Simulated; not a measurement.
Entries from a set of simulations; values are calculated unless marked as measured.

```cif
data_mo9s18no
_symmetry_space_group_name_H-M 'P 1'
_symmetry_Int_Tables_number 1
_cell_length_a 9.5400
_cell_length_b 9.5400
_cell_length_c 24.5053
_cell_angle_alpha 90.000
_cell_angle_beta 90.000
_cell_angle_gamma 120.000
_cell_volume 1931.47
loop_
_atom_site_label
_atom_site_type_symbol
_atom_site_fract_x
_atom_site_fract_y
_atom_site_fract_z
_atom_site_occupancy
S1 S 0.11111 0.22222 0.34686 1
S2 S 0.11111 0.55560 0.34681 1
S3 S 0.11098 0.88895 0.34676 1
S4 S 0.44453 0.22254 0.34672 1
S5 S 0.44449 0.55560 0.34681 1
S6 S 0.44444 0.88888 0.34666 1
S7 S 0.77801 0.22254 0.34672 1
S8 S 0.77792 0.55583 0.34677 1
S9 S 0.77797 0.88895 0.34676 1
Mo10 Mo 0.00000 0.00000 0.41050 1
Mo11 Mo 0.00002 0.33340 0.41043 1
Mo12 Mo 0.00004 0.66678 0.41043 1
Mo13 Mo 0.33350 0.00017 0.41023 1
Mo14 Mo 0.33338 0.33340 0.41043 1
Mo15 Mo 0.33341 0.66681 0.41038 1
Mo16 Mo 0.66666 0.00017 0.41023 1
Mo17 Mo 0.66677 0.33355 0.41033 1
Mo18 Mo 0.66674 0.66678 0.41043 1
S19 S 0.11118 0.22236 0.47409 1
S20 S 0.11121 0.55568 0.47403 1
S21 S 0.11154 0.88897 0.47393 1
S22 S 0.44458 0.22223 0.47396 1
S23 S 0.44447 0.55568 0.47403 1
S24 S 0.44458 0.88917 0.47392 1
S25 S 0.77765 0.22223 0.47396 1
S26 S 0.77781 0.55561 0.47403 1
S27 S 0.77743 0.88897 0.47393 1
N28 N 0.92318 0.84636 0.58954 1
O29 O 0.98793 0.97585 0.60713 1
_calc_subject 'Simulated STM of NO on 2H-MoS2, hollow site'
_calc_method 'plane-wave DFT, PBE-D3(BJ), built-in PAW; Tersoff-Hamann images (and 1 further level or step)'
_calc_program 'unnamed code'
_calc_settings_of_one_run 'cutoff 420 eV, 6×6×1 k-mesh, Fermi-Dirac occupations, smearing width 0.05 eV, collinear spin, surface NO on 2H-MoS2, hollow site, biases (-1.2, -2, -2.8, 1.2, 2, 2.8) V, heights (2.5, 4) Å, PAW set soft 2, starting moments on N, summing to 1 μB'
_calc_cost '4 runs, 1.7 h in all on 8 threads of Arm Neoverse V2, shared host (the runs of this entry)'
_calc_notes 'The run is spin-polarised, with a total moment of 1.00 μB a cell (absolute 1.04). The program’s warnings: slots ram shed and xc potential rough in thin density. The in-plane cell was held at the value typed in, not relaxed. Spin-orbit coupling is left out, which matters for the bands of elements this heavy.'
_calc_filled_states_sample_bias_minus_2_v_setpoint_the_mean_density_at_4_a 'corrugation 2.7 Å, highest over O'
_calc_filled_states_sample_bias_minus_2p8_v_setpoint_the_mean_density_at_4_a 'corrugation 2.5 Å, highest over O'
_calc_empty_states_sample_bias_plus_1p2_v_setpoint_the_mean_density_at_2p5_a 'corrugation 1.6 Å, highest 1.3 Å off the nearest upper atom (O)'
_calc_empty_states_sample_bias_plus_1p2_v_setpoint_the_mean_density_at_4_a 'corrugation 1.1 Å, highest 1.5 Å off the nearest upper atom (O)'
_calc_empty_states_sample_bias_plus_2_v_setpoint_the_mean_density_at_4_a 'corrugation 1.6 Å, highest 0.8 Å off the nearest upper atom (O)'
_calc_empty_states_sample_bias_plus_2p8_v_setpoint_the_mean_density_at_4_a 'corrugation 1.6 Å, highest 0.8 Å off the nearest upper atom (O)'
```

[Logs are printed without paths, hosts, clocks, repeated set-up lines and the standing remarks that a program may print on its own settings, such as how far it seeks lower states.]

[Hosts, paths, dates, database ids (printed as entryN), source tags and the programs' standing remarks are cut or masked in the printed files.]
